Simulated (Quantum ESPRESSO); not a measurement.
Entries from a set of simulations; values are calculated unless marked as measured.

```
Work function and surface energy of Pb(100) against thickness
1.0
     3.50018    0.00000    0.00000
     0.00000    3.50018    0.00000
     0.00000    0.00000   32.32500
Pb
8
Direct
  0.50000 0.50000 0.23202
  0.00000 0.00000 0.30858
  0.50000 0.50000 0.38515
  0.00000 0.00000 0.46172
  0.50000 0.50000 0.53828
  0.00000 0.00000 0.61485
  0.50000 0.50000 0.69142
  0.00000 0.00000 0.76798
# method: plane-wave DFT, PBE, GBRV ultrasoft pseudopotentials (and 1 further level or step)
# program: Quantum ESPRESSO 7.5
# settings of one run: cutoff 40 Ry, smearing, Marzari-Vanderbilt smearing, smearing width 0.02 Ry, SCF threshold 1.00e-7, metal on, maxstep 100, builder fcc100, a 4.95, (3, 4, 5, 6, 7, 8) layers, vacuum 7.5, k 8, k2 8, gbrv-pbe-1.5 potentials, 8×8×1 k-mesh, assume isolated esm, esm bc bc1
# cost: 2 runs, 32 min in all on 4 MPI ranks of Arm Neoverse V2, shared host (the runs of this entry)
# notes: The slabs are cut from the bulk at the tabulated lattice constant and not relaxed; the surface energy comes from a straight line through the energies of all but the thinnest slab. Spin-orbit coupling is left out; depending on the atoms that carry the levels of interest, it can split and shift them by tenths of an eV to an eV or more.
# work function of the thickest slab, PBE, GBRV ultrasoft: 3.73 eV
# unrelaxed surface energy, PBE, GBRV ultrasoft: 0.36 J/m²
# work function of the thickest slab, LDA, GBRV ultrasoft: 4.06 eV
# unrelaxed surface energy, LDA, GBRV ultrasoft: 0.60 J/m²
```

[Logs are printed without paths, hosts, clocks, repeated set-up lines and the standing remarks that a program may print on its own settings, such as how far it seeks lower states.]

[Hosts, paths, dates, database ids (printed as entryN), source tags and the programs' standing remarks are cut or masked in the printed files.]

[Maps of the electrostatic potential energy from the unnamed code leave out the sawtooth potential of an applied field or a dipole correction, so their vacuum need not be flat; planar profiles and work functions include it.]
